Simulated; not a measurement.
# The gap of WSeS (P-3m1): a ladder of methods and an error budget

Wanted: the gap of WSeS (P-3m1) by functionals, hybrids and G0W0, carried to the basis limit, with what remains uncertain.

Program: an electronic-structure code. Level of theory: density functionals, hybrids, G0W0, plane waves, PAW. Results are calculated unless marked as measured.

## (1) Set-up

It takes space group P-3m1 (No. 164, trigonal). Conventional cell: a = 3.248 Å, b = 3.248 Å, c = 13.459 Å, α = 90.00°, β = 90.00°, γ = 120.00°. W has 3 S at 2.42 Å and 3 Se at 2.53 Å nearest. Se has 3 W at 2.53 Å nearest. Nearest to S lie 3 W at 2.42 Å. Farther neighbours and most contacts between anions are not listed.

The cell and positions are those that the Materials Project relaxed with its own functionals (PBE, PBE+U or r2SCAN), kept fixed. At the settings of the band run the largest force is still 0.34 eV/Å. Spin-orbit coupling is left out unless a step names it.

## (2) LDA bands

The cheap functional maps the bands first; the places of the edges decide which points the dearer methods must see.

This step: DFT, LDA, plane waves, PAW; PAW set soft_1.

input.yaml reads:

```yaml
crystal:
  lattice:
    - [3.2481130316, 0.0, 0.0]
    - [-1.6240565158, 2.8129483997, 0.0]
    - [0.0, 0.0, 13.4587627587]
  atoms:
    - { symbol: W, position: [0.33333333, 0.66666667, 0.25684664] }
    - { symbol: W, position: [0.66666667, 0.33333333, 0.74315336] }
    - { symbol: Se, position: [0.33333333, 0.66666667, 0.86927589] }
    - { symbol: Se, position: [0.66666667, 0.33333333, 0.13072411] }
    - { symbol: S, position: [0.66666667, 0.33333333, 0.37023793] }
    - { symbol: S, position: [0.33333333, 0.66666667, 0.62976207] }
kpoints:
  mp_grid: { grid: [12, 12, 2] }
  band_path:
    path:
      - [[0.0, 0.0, 0.0], [0.5, 0.0, 0.0], [0.33333333, 0.33333333, 0.0], [0.0, 0.0, 0.0], [0.0, 0.0, 0.5], [0.5, 0.0, 0.5], [0.33333333, 0.33333333, 0.5], [0.0, 0.0, 0.5]]
      - [[0.5, 0.0, 0.5], [0.5, 0.0, 0.0]]
      - [[0.33333333, 0.33333333, 0.5], [0.33333333, 0.33333333, 0.0]]
    npoints: 10
hamiltonian:
  xc: lda
  pseudopotentials: { kind: paw, paw: { folder: soft_1 }, xc_functional: pbe }
scf:
  occupations: { method: fermi_dirac, width: 0.02 }
  n_extra_bands: 6
output:
  eigenvalues: true
  forces: true
  stress: true
  write_density: true
  write_potential: true
  elf: true
  volumetric_format: npy
```

Command:

```
$ dft run input.yaml --threads 4 --pin off --max-ram 138240MiB --backend cuda --events-out ev --progress --plain --runs-dir out --devices 1 --max-vram 26GiB
```

Numbers of over 12 decimals in the logs are rounded to 6 here.

The program printed:

```text
scf.n_extra_bands = 6 over 36 filled bands (N_el = 72.0): the run solves 42 bands
GPUs: using 1 of 1 available (devices: 1).
Engine: dft, x86_64-unknown-linux-gnu
Pseudopotentials: kind: paw
Pseudopotential: W, paw, valence charge 14, recommended cutoff 420 eV (normal), soft_1/W.paw
Pseudopotential: Se, paw, valence charge 16, recommended cutoff 420 eV (normal), soft_1/Se.paw
Pseudopotential: S, paw, valence charge 6, recommended cutoff 420 eV (normal), soft_1/S.paw
Functional definition: SPW92
  exchange = slater_x
  correlation = pw_c
device memory: the entry about to start is reckoned to put 3.4 GiB on a device that reports 56.3 GiB free (of which the cap on the GPU budget leaves the run 26.0 GiB)
GPU FFT provider: cuFFT
GPU libraries: cuBLAS 13.8.2, cuFFT 12.4.0, cuSOLVER 12.3.4
Crystal: 6 atoms, lattice volume = 122.970 Å³
Basis set: ecut = 420 eV, 2457 PW (Γ)
Bands: 42, of which v1, the nominal top of the filled ones, is band 36 counted from 1 (35 counted from 0)
Symmetry: 12 space group operations
Space group: P-3m1 (ITA 164), of the structure as read, at distance tolerance 5.0e-5 Å
k-points: 38 of 288
Non-local potential: W, projectors of the file, l = 0: 3, l = 1: 2, l = 2: 2, l = 3: 1
Non-local potential: Se, projectors of the file, l = 0: 2, l = 1: 2, l = 2: 3, l = 3: 1
Non-local potential: S, projectors of the file, l = 0: 2, l = 1: 2, l = 2: 1
PAW form: soft (Blöchl's): semilocal exchange-correlation on the pseudo side does not see the compensation charge
PAW frozen core: W, regenerated for the run's functional, and the local potential with it (the file was generated under x = pbe(κ = 0.804, μ = 0.219515), c = pbe(β = 0.066725))
PAW frozen core: Se, regenerated for the run's functional, and the local potential with it (the file was generated under x = pbe(κ = 0.804, μ = 0.219515), c = pbe(β = 0.066725))
PAW frozen core: S, regenerated for the run's functional, and the local potential with it (the file was generated under x = pbe(κ = 0.804, μ = 0.219515), c = pbe(β = 0.066725))
PAW one-centre angular grid: W, 590 points (default); XC on 64 Gauss nodes
PAW one-centre angular grid: Se, 590 points (default); XC on 64 Gauss nodes
PAW one-centre angular grid: S, 110 points (default); XC on 64 Gauss nodes
Initial density: superposition of atomic densities (chi_scale 0.1, normalization cell, long waves kept (reshape's long-wave potential 0.13 eV rms))
Initial wavefunctions: pseudopotential atomic-orbital guess
GPU buffer pool allocated for 51840 grid points (all kernels)
GPU transforms: local potential and band sums: pruned to the plane-wave sphere, on 24×24×90
Functional: x = slater, c = lda
SCF iter   1: F=—  HF=-32772.542327 eV  |F-HF|=—  |Δ(HF+E_count)|=         —  Δρ=3.63e-2  dr2=5.95e0  ethr=3.10e-3  ⟨swp⟩=7.6  Hψ=6603  notcnv=0
preconditioner: auto → Resta (q_TF=auto, 2.495 Å⁻¹)  ε∞=7.2  [insulator: Δε(μ)=0.875 eV  Ē_g=8.093 eV  σ=0.020 eV  W_gap=1.00  n_scr=40 (ndim 8)  ℏωp=20.1 eV  f_vac=0.062  D(μ)=0.00/eV (n_scr^D=0)  ε∞_Penn≈7.2]
SCF iter   2: F=—  HF=-32771.665407 eV  |F-HF|=—  |Δ(HF+E_count)|=   8.77e-1  Δρ=2.16e-2  dr2=9.10e-1  ethr=3.10e-3  ⟨swp⟩=3.0  Hψ=2547  notcnv=0
SCF iter   3: F=—  HF=-32771.422911 eV  |F-HF|=—  |Δ(HF+E_count)|=   2.42e-1  Δρ=7.95e-3  dr2=2.62e-1  ethr=1.26e-3  ⟨swp⟩=2.4  Hψ=2392  notcnv=0
SCF iter   4: F=—  HF=-32771.369665 eV  |F-HF|=—  |Δ(HF+E_count)|=   5.32e-2  Δρ=2.39e-3  dr2=1.15e-2  ethr=3.64e-4  ⟨swp⟩=3.0  Hψ=2721  notcnv=0
SCF iter   5: F=—  HF=-32771.366867 eV  |F-HF|=—  |Δ(HF+E_count)|=   2.80e-3  Δρ=1.04e-3  dr2=2.77e-3  ethr=1.60e-5  ⟨swp⟩=2.1  Hψ=3120  notcnv=0
SCF iter   6: F=—  HF=-32771.366616 eV  |F-HF|=—  |Δ(HF+E_count)|=   2.50e-4  Δρ=3.68e-4  dr2=2.12e-4  ethr=3.85e-6  ⟨swp⟩=2.0  Hψ=2855  notcnv=0
SCF iter   7: F=—  HF=-32771.366636 eV  |F-HF|=—  |Δ(HF+E_count)|=   1.97e-5  Δρ=1.42e-4  dr2=6.63e-5  ethr=2.94e-7  ⟨swp⟩=2.4  Hψ=2941  notcnv=0
SCF iter   8: F=—  HF=-32771.366804 eV  |F-HF|=—  |Δ(HF+E_count)|=   1.68e-4  Δρ=4.96e-5  dr2=5.04e-6  ethr=9.21e-8  ⟨swp⟩=2.0  Hψ=2801  notcnv=0
SCF iter   9: F=—  HF=-32771.366805 eV  |F-HF|=—  |Δ(HF+E_count)|=   1.65e-6  Δρ=1.56e-5  dr2=5.75e-7  ethr=7.01e-9  ⟨swp⟩=2.1  Hψ=3031  notcnv=0
SCF iter  10: F=-32771.366805 eV  HF=-32771.366805 eV  |F-HF|=4.93e-9  |Δ(HF+E_count)|=   1.09e-7  Δρ=3.54e-6  dr2=1.76e-8  ethr=1.39e-10  ⟨swp⟩=12.2  Hψ=14821  notcnv=0
SCF 1 converged in 10 iterations: F = -32771.366805 eV  dr2 = 1.76e-8
[...]
device memory: the entry about to start is reckoned to put 5.5 GiB on a device that reports 55.7 GiB free (of which the cap on the GPU budget leaves the run 26.0 GiB)
NSCF: frozen V_eff on 93 k-points, pencils in batches of 32, up to order 188
SCF converged after 10 iterations
Free energy (F): -32771.366805 eV
Harris-Foulkes:  -32771.366805 eV  (|F-HF|=4.93e-9)
Internal energy: -32771.366805 eV  (E = F + TS)
E sigma→0 (E₀):  -32771.366805 eV
Fermi energy:    11.059567 eV
--- Per-component energies (eV) ---
  E_band       = -1168.798766
  E_kinetic    = 1279.453067
  E_local      = -10873.123195  (includes V_loc(G=0)·N_el)
  E_nonlocal   = -668.198050
  E_hartree    = 5323.578909
  E_xc         = -878.052048
  E_vxc        = -810.645928  (∫ρ·V_xc dr)
  E_paw        = -21894.133207  (= ΣΔE_a)
  E_vpaw       = -743.440122  (= ΣTr[D̂ρ^β])
  E_aug_tail   = -0.000454  (compensation charges beyond the density's cutoff)
  E_ewald      = -5066.199442
  E_core_change = 5.307614  (= ΣΔE_core)
  E_smearing   = -0.000000  (= −TS)
  E_closure    = 0.000000  (closes the sum)
  Σ components = -32771.366805   (vs F -32771.366805, Δ=0.00e0)
--- Forces (eV/Å), atoms counted from 1 ---
  atom   1  W     -0.00000000     0.00000000     0.02256050
  atom   2  W     -0.00000000    -0.00000000    -0.02256050
  atom   3  Se    -0.00000000     0.00000000    -0.31209630
  atom   4  Se     0.00000000    -0.00000000     0.31209630
  atom   5  S     -0.00000000    -0.00000000    -0.33704659
  atom   6  S      0.00000000     0.00000000     0.33704659
  max |Σ_I F_I| component: 5.55e-17 eV/Å
--- Stress (GPa, compression-positive) ---
       -5.877721       0.000000      -0.000000
       -0.000000      -5.877721       0.000000
       -0.000000       0.000000      -4.253876
  P = ⅓ Tr σ = -5.3364 GPa (-53.364 kbar)
--- Band table (eV; the first three rows and the last of 38) ---
  k-point 0: bands = [... 32 lower, 8.7954, 8.8372, 9.6851, 10.5556, 13.0184, 13.0184, 13.0320, 13.0320, ... 2 higher]
  k-point 1: bands = [... 32 lower, 8.7884, 8.7884, 10.0759, 10.4426, 13.0165, 13.0165, 13.0316, 13.0316, ... 2 higher]
  k-point 2: bands = [... 32 lower, 8.7209, 9.1799, 9.6985, 10.4055, 12.8094, 12.8644, 12.9107, 13.0484, ... 2 higher]
  k-point 37: bands = [... 32 lower, 7.8327, 7.8327, 10.0434, 10.1050, 11.7501, 11.7501, 13.0983, 13.2140, ... 2 higher]
```

Wall time 7.2 s (1 × NVIDIA H100 80GB HBM3 (shared by 3 runs) with 4 threads of AMD EPYC 7R13 (Zen 3), shared host); peak memory 0.99 GiB.

This step gave:

- pressure: -5.336 GPa
- filled bands: 36
- gap: 1.044 eV
- valence top at: Γ
- conduction bottom at: k = (0.167, 0.167, 0.000)
- least direct gap: 1.609 eV

The gap is indirect, with the least direct gap 0.57 eV higher. The pressure of -5 GPa says that this functional would shrink the cell; it is kept.

Electronic bands along the path, in eV, zero at the top of the highest nominally filled band:

```csv
point,band 33,band 34,band 35,band 36,band 37,band 38,band 39,band 40
Γ,-1.76,-1.72,-0.87,0.00,2.46,2.46,2.48,2.48
halfway,-2.09,-1.78,-1.29,-1.18,1.31,2.00,2.07,2.11
M,-1.52,-1.42,-1.38,-1.29,2.12,2.14,2.40,2.55
halfway,-2.60,-2.42,-0.91,-0.76,1.80,1.86,2.64,2.79
K,-2.67,-2.67,-0.54,-0.41,1.20,1.20,2.26,3.03
halfway,-1.93,-1.67,-1.17,-1.14,1.04,1.71,2.00,2.21
Γ,-1.76,-1.72,-0.87,0.00,2.46,2.46,2.48,2.48
halfway,-1.76,-1.76,-0.66,-0.04,2.46,2.46,2.48,2.48
A,-1.77,-1.77,-0.48,-0.11,2.46,2.46,2.48,2.48
halfway,-2.10,-1.98,-1.28,-1.18,1.51,1.81,2.04,2.06
L,-1.49,-1.46,-1.36,-1.31,2.13,2.13,2.47,2.51
halfway,-2.54,-2.52,-0.84,-0.82,1.81,1.85,2.64,2.79
H,-2.72,-2.72,-0.51,-0.45,1.19,1.19,2.54,2.66
halfway,-1.89,-1.76,-1.16,-1.16,1.24,1.49,2.06,2.21
A,-1.77,-1.77,-0.48,-0.11,2.46,2.46,2.48,2.48
jump to L,-1.49,-1.46,-1.36,-1.31,2.13,2.13,2.47,2.51
halfway,-1.51,-1.44,-1.37,-1.30,2.12,2.14,2.43,2.54
M,-1.52,-1.42,-1.38,-1.29,2.12,2.14,2.40,2.55
jump to H,-2.72,-2.72,-0.51,-0.45,1.19,1.19,2.54,2.66
halfway,-2.70,-2.70,-0.53,-0.43,1.19,1.19,2.35,2.89
K,-2.67,-2.67,-0.54,-0.41,1.20,1.20,2.26,3.03
```

ELF in the ac plane at fractional y = 0.333, with atoms of W and Se and S within 0.2 Å of it. It is the smooth field of the valence electrons, not physical close to the nuclei.

Values, 24 rows by 14 columns, each cell a mean:
```
0.17 0.26 0.31 0.29 0.22 0.12 0.06 0.03 0.02 0.02 0.02 0.03 0.04 0.08
0.56 0.67 0.70 0.69 0.61 0.46 0.28 0.13 0.06 0.04 0.04 0.08 0.18 0.36
0.67 0.71 0.72 0.72 0.68 0.60 0.45 0.29 0.18 0.13 0.14 0.21 0.36 0.53
0.65 0.68 0.68 0.68 0.66 0.60 0.49 0.35 0.26 0.22 0.23 0.29 0.40 0.55
0.43 0.52 0.55 0.54 0.47 0.36 0.29 0.33 0.42 0.48 0.46 0.37 0.29 0.30
0.22 0.28 0.35 0.32 0.24 0.27 0.49 0.65 0.57 0.41 0.48 0.63 0.59 0.37
0.22 0.30 0.37 0.34 0.25 0.26 0.48 0.64 0.58 0.42 0.49 0.63 0.58 0.35
0.47 0.57 0.61 0.60 0.53 0.39 0.30 0.32 0.41 0.47 0.45 0.36 0.29 0.32
0.69 0.73 0.73 0.73 0.71 0.62 0.48 0.33 0.24 0.21 0.21 0.26 0.38 0.55
0.65 0.73 0.75 0.74 0.69 0.56 0.39 0.23 0.13 0.10 0.10 0.15 0.28 0.47
0.41 0.55 0.60 0.58 0.49 0.32 0.16 0.07 0.03 0.02 0.02 0.04 0.09 0.22
0.05 0.09 0.12 0.11 0.07 0.04 0.03 0.03 0.05 0.06 0.06 0.04 0.03 0.03
0.11 0.04 0.02 0.02 0.07 0.21 0.41 0.58 0.70 0.75 0.73 0.65 0.50 0.31
0.47 0.17 0.06 0.09 0.31 0.65 0.83 0.90 0.92 0.93 0.92 0.91 0.87 0.77
0.63 0.32 0.14 0.20 0.48 0.76 0.82 0.70 0.43 0.27 0.32 0.57 0.79 0.81
0.60 0.34 0.19 0.23 0.47 0.73 0.80 0.69 0.38 0.19 0.26 0.54 0.77 0.79
0.30 0.19 0.16 0.17 0.25 0.41 0.57 0.66 0.66 0.63 0.64 0.66 0.63 0.51
0.22 0.29 0.35 0.34 0.27 0.21 0.22 0.24 0.25 0.25 0.25 0.25 0.23 0.20
0.23 0.20 0.21 0.21 0.22 0.28 0.36 0.41 0.42 0.41 0.41 0.42 0.40 0.32
0.50 0.29 0.19 0.22 0.40 0.61 0.70 0.69 0.61 0.53 0.56 0.65 0.71 0.68
0.63 0.39 0.22 0.28 0.53 0.72 0.73 0.58 0.31 0.14 0.20 0.44 0.68 0.74
0.60 0.31 0.14 0.19 0.46 0.72 0.79 0.76 0.66 0.57 0.61 0.72 0.79 0.77
0.39 0.14 0.06 0.08 0.25 0.56 0.74 0.83 0.86 0.87 0.87 0.85 0.80 0.67
0.06 0.03 0.02 0.03 0.04 0.10 0.21 0.33 0.43 0.48 0.46 0.39 0.27 0.15
```
Columns run along a (3.2 Å), rows up along c (13.5 Å). Atoms in or near the plane, at fractional coordinates: W at (0.67, 0.74), Se at (0.67, 0.13), S at (0.67, 0.37).

Valence density in the ac plane at fractional y = 0.333, with atoms of W and Se and S within 0.2 Å of it. It is the smooth field of the valence electrons, not physical close to the nuclei.

Ten steps, logarithmic in the rise over the least value, from '0' (0 e/Å³) to '9' (39 e/Å³), each cell a mean:
```
00000000000000000
00000000000000000
11111110000000001
11111111111111111
11111111223333211
11101112455555532
11111112455555532
11111111223333211
11111111100000011
11111100000000000
00000000000000000
00000000000000000
00000000000000000
00000001122222110
10000012222222221
11000112222222222
11111111122222211
11222111111111111
11111111111111111
11001111223443221
11000112358997522
10000011246775321
00000000111111110
00000000000000000
```
Columns run along a (3.2 Å), rows up along c (13.5 Å). Atoms in or near the plane, at fractional coordinates: W at (0.67, 0.74), Se at (0.67, 0.13), S at (0.67, 0.37).

## (3) LDA+SOC

Spin-orbit coupling can split or shift the edges; a non-collinear run measures by how much.

This step: DFT, LDA with spin-orbit coupling, plane waves, PAW; PAW set soft_1.

input.yaml reads:

```yaml
crystal:
  lattice:
    - [3.2481130316, 0.0, 0.0]
    - [-1.6240565158, 2.8129483997, 0.0]
    - [0.0, 0.0, 13.4587627587]
  atoms:
    - { symbol: W, position: [0.33333333, 0.66666667, 0.25684664] }
    - { symbol: W, position: [0.66666667, 0.33333333, 0.74315336] }
    - { symbol: Se, position: [0.33333333, 0.66666667, 0.86927589] }
    - { symbol: Se, position: [0.66666667, 0.33333333, 0.13072411] }
    - { symbol: S, position: [0.66666667, 0.33333333, 0.37023793] }
    - { symbol: S, position: [0.33333333, 0.66666667, 0.62976207] }
kpoints:
  mp_grid: { grid: [12, 12, 2] }
  band_path:
    path:
      - [0.0, 0.0, 0.0]
      - [0.5, 0.0, 0.0]
      - [0.33333333, 0.33333333, 0.0]
      - [0.0, 0.0, 0.5]
      - [0.5, 0.0, 0.5]
      - [0.33333333, 0.33333333, 0.5]
      - [0.1666666667, 0.1666666667, 0.0]
    npoints: 1
hamiltonian:
  xc: lda
  pseudopotentials: { kind: paw_fr, paw: { folder: soft_1 }, xc_functional: pbe }
scf:
  occupations: { method: fermi_dirac, width: 0.02 }
  n_extra_bands: 12
magnetization:
  noncollinear: true
  spin_orbit: true
output:
  eigenvalues: true
  forces: true
  stress: true
```

The program printed:

```text
[...]
GPUs: using 1 of 1 available (devices: 1).
[...]
non-collinear run that drives no moment, with spin-orbit: no starting moment large enough to seed its density (crystal.atoms[].spin), no starting occupations that ask for one, no magnetisation constraint and no magnetic field, so the semilocal B_xc is pinned to zero
[...]
k-point 1: bands = [... 68 lower, 10.1320, 10.1320, 10.4680, 10.4680, 12.9235, 12.9235, 12.9256, 12.9256, ... 8 higher]
  k-point 2: bands = [... 68 lower, 9.7415, 9.7415, 10.4358, 10.4358, 12.7385, 12.7385, 12.8180, 12.8180, ... 8 higher]
  k-point 37: bands = [... 68 lower, 9.8617, 9.8617, 10.3127, 10.3127, 11.7181, 11.7181, 11.7474, 11.7474, ... 8 higher]
[key lines of the parts left out:]
SCF converged after 10 iterations
Magnetization: |M| = 0.0000 μB,  M = (+0.0000, +0.0000, +0.0000) μB
Free energy (F): -32818.962976 eV
Fermi energy:    11.069656 eV
P = ⅓ Tr σ = -5.3108 GPa (-53.108 kbar)
```

The job ended after 15 s (1 × NVIDIA H100 80GB HBM3 (shared by 3 runs) with 4 threads; peak memory 1 GiB; 34 s of CPU time).

This step gave:

```
pressure             : -5.311 GPa
gap                  : 0.9929 eV
valence top at       : Γ
conduction bottom at : k = (0.167, 0.167, 0.000)
least direct gap     : 1.392 eV
```

The gap stands −0.05 eV against LDA.

## (4) HSE06

HSE06 mixes in a quarter of exact exchange at short range. Exchange couples all pairs of k points, which makes a full band path dear, so levels are read on the mesh and at chosen points.

This step: DFT, HSE06, plane waves, PAW; PAW set soft_1.

Changes to input.yaml since step 3:

```diff
@@ -13,3 +13,3 @@
 kpoints:
-  mp_grid: { grid: [12, 12, 2] }
+  mp_grid: { grid: [6, 6, 2] }
   band_path:
@@ -25,13 +25,8 @@
 hamiltonian:
-  xc: lda
-  pseudopotentials: { kind: paw_fr, paw: { folder: soft_1 }, xc_functional: pbe }
+  xc: hse06
+  pseudopotentials: { kind: paw, paw: { folder: soft_1 } }
 scf:
-  occupations: { method: fermi_dirac, width: 0.02 }
-  n_extra_bands: 12
-magnetization:
-  noncollinear: true
-  spin_orbit: true
+  occupations: { method: fixed }
+  n_extra_bands: 6
 output:
   eigenvalues: true
-  forces: true
-  stress: true
```

The program printed:

```text
[...]
GPUs: using 1 of 1 available (devices: 1).
[...]
davidson cushion auto → on  (no smearing: the cushion is to keep the highest requested band from converging to the state above it; pin scf.eigensolver.cushion to override)
[...]
GPU FFT provider: cuFFT
GPU libraries: cuBLAS 13.8.2, cuFFT 12.4.0, cuSOLVER 12.3.4
Crystal: 6 atoms, lattice volume = 122.970 Å³
Basis set: ecut = 420 eV, 2457 PW (Γ)
[...]
Fermi energy:    10.508259 eV
[...]
--- Band table (eV; the first three rows and the last of 14) ---
  k-point 0: bands = [... 32 lower, 8.5612, 8.5612, 9.6207, 10.5083, 13.6725, 13.6725, 13.6886, 13.6886, ... 2 higher]
  k-point 1: bands = [... 32 lower, 8.5533, 8.5533, 10.0272, 10.3568, 13.6690, 13.6690, 13.6898, 13.6898, ... 2 higher]
  k-point 2: bands = [... 32 lower, 8.1645, 8.7923, 9.4829, 9.8225, 12.7230, 13.2698, 13.3860, 13.4408, ... 2 higher]
  k-point 13: bands = [... 32 lower, 7.3475, 7.3475, 10.0216, 10.0811, 12.2122, 12.2122, 13.8090, 13.9772, ... 2 higher]
[key lines of the parts left out:]
Free energy (F): -33524.092368 eV
```

It took 20 s on 1 × NVIDIA H100 80GB HBM3 (shared by 3 runs) with 4 threads; peak memory 1.4 GiB; 42 s of CPU time.

This step gave:

```
gap                  : 1.647 eV
valence top at       : Γ
conduction bottom at : k = (0.167, 0.167, 0.000)
least direct gap     : 2.094 eV
```

The gap stands +0.60 eV against LDA.

## (5) HSE06+SOC

This step: DFT, HSE06 with spin-orbit coupling, plane waves, PAW; PAW set soft_1.

Changes to input.yaml since step 4:

```diff
@@ -26,6 +26,9 @@
   xc: hse06
-  pseudopotentials: { kind: paw, paw: { folder: soft_1 } }
+  pseudopotentials: { kind: paw_fr, paw: { folder: soft_1 } }
 scf:
   occupations: { method: fixed }
-  n_extra_bands: 6
+  n_extra_bands: 12
+magnetization:
+  noncollinear: true
+  spin_orbit: true
 output:
```

The program printed:

```text
[...]
GPUs: using 1 of 1 available (devices: 1).
[...]
GPU FFT provider: cuFFT
GPU libraries: cuBLAS 13.8.2, cuFFT 12.4.0, cuSOLVER 12.3.4
Crystal: 6 atoms, lattice volume = 122.970 Å³
Basis set: ecut = 420 eV, 2457 PW (Γ)
Bands: 84, of which v1, the nominal top of the filled ones, is band 72 counted from 1 (71 counted from 0)
Symmetry: 12 space group operations + 12 with time reversal
[...]
--- Band table (eV; the first three rows and the last of 14) ---
  k-point 0: bands = [... 68 lower, 9.6842, 9.6842, 10.5524, 10.5524, 13.5613, 13.5613, 13.5817, 13.5817, ... 8 higher]
  k-point 1: bands = [... 68 lower, 10.0921, 10.0921, 10.3905, 10.3905, 13.5694, 13.5694, 13.5717, 13.5717, ... 8 higher]
  k-point 2: bands = [... 68 lower, 9.5165, 9.5165, 9.8537, 9.8537, 12.7063, 12.7063, 13.2070, 13.2070, ... 8 higher]
  k-point 13: bands = [... 68 lower, 9.7999, 9.7999, 10.3396, 10.3396, 12.1931, 12.1931, 12.1947, 12.1947, ... 8 higher]
[key lines of the parts left out:]
Magnetization: |M| = 0.0000 μB,  M = (+0.0000, +0.0000, +0.0000) μB
Free energy (F): -33534.572840 eV
Fermi energy:    10.552442 eV
```

It took 89 s on 1 × NVIDIA H100 80GB HBM3 (shared by 3 runs) with 4 threads; peak memory 2.7 GiB; 3.7 min of CPU time.

Numbers from this step:

- gap: 1.581 eV
- valence top at: Γ
- conduction bottom at: k = (0.167, 0.167, 0.000)
- least direct gap: 1.844 eV

The gap stands −0.07 eV against HSE06.

(Part 1 of 2 ends here.)

[Paths, hosts, dates, memory and timing lines, banners, echoed tables and standing remarks are left out of the program output.]

[Logs are printed without paths, hosts, clocks, repeated set-up lines and the standing remarks that a program may print on its own settings, such as how far it seeks lower states.]

[Runs of the session that timed out or met a known fault of the program may be left out.]

[Cells called generated may have been cut or substituted from an entry of the Crystallography Open Database or the Materials Project.]

[Hosts, paths, dates, database ids (printed as entryN), source tags and the programs' standing remarks are cut or masked in the printed files.]
